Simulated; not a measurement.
Entries from a set of simulations; values are calculated unless marked as measured.

```json
{"subject": "V2NO2 MXene bilayer (AA) in a perpendicular field", "lattice_ang": [[2.8503, -0.0, 0.0], [-1.4251, 2.4684, -0.0], [0.0, 0.0, 28.9363]], "atoms": [["O", 0.3333, 0.6667, 0.311], ["V", 0.6667, 0.3333, 0.3449], ["N", 0.0, 1.0, 0.3843], ["V", 0.3333, 0.6667, 0.4236], ["O", 0.6667, 0.3333, 0.4575], ["O", 0.3333, 0.6667, 0.5425], ["V", 0.6667, 0.3333, 0.5764], ["N", 1.0, 0.0, 0.6157], ["V", 0.3333, 0.6667, 0.6551], ["O", 0.6667, 0.3333, 0.689]], "method": "plane-wave DFT, LDA, built-in PAW (and 2 further levels or steps)", "program": "unnamed code", "settings_of_one_run": "cutoff 420 eV, 18×18×1 k-mesh, smearing width 0.02585 eV, 2 layers, stack V2NO2 MXene bilayer (AA)", "cost": "9 runs, 3.2 min in all on 4 threads of AMD EPYC 9R45, shared host (the runs of this entry)", "notes": "The program’s warnings: xc potential rough in thin density. The first relaxation ran with spin and lost its moment, and the later runs have none; other magnetic states were not tried. The MXene’s terminations sit over the metal atoms of its far layer; the site over carbon or nitrogen, which some compounds prefer, was not run.", "results": {"gap_without_field": "none", "work_function_upper_face": "6.50 eV", "equivalent_conductor_thickness_atoms_held": "12.0 Å"}}
```

[Logs are printed without paths, hosts, clocks, repeated set-up lines and the standing remarks that a program may print on its own settings, such as how far it seeks lower states.]

[Hosts, paths, dates, database ids (printed as entryN), source tags and the programs' standing remarks are cut or masked in the printed files.]

[Maps of the electrostatic potential energy from the program leave out the sawtooth potential of an applied field or a dipole correction, so their vacuum need not be flat; planar profiles and work functions include it.]
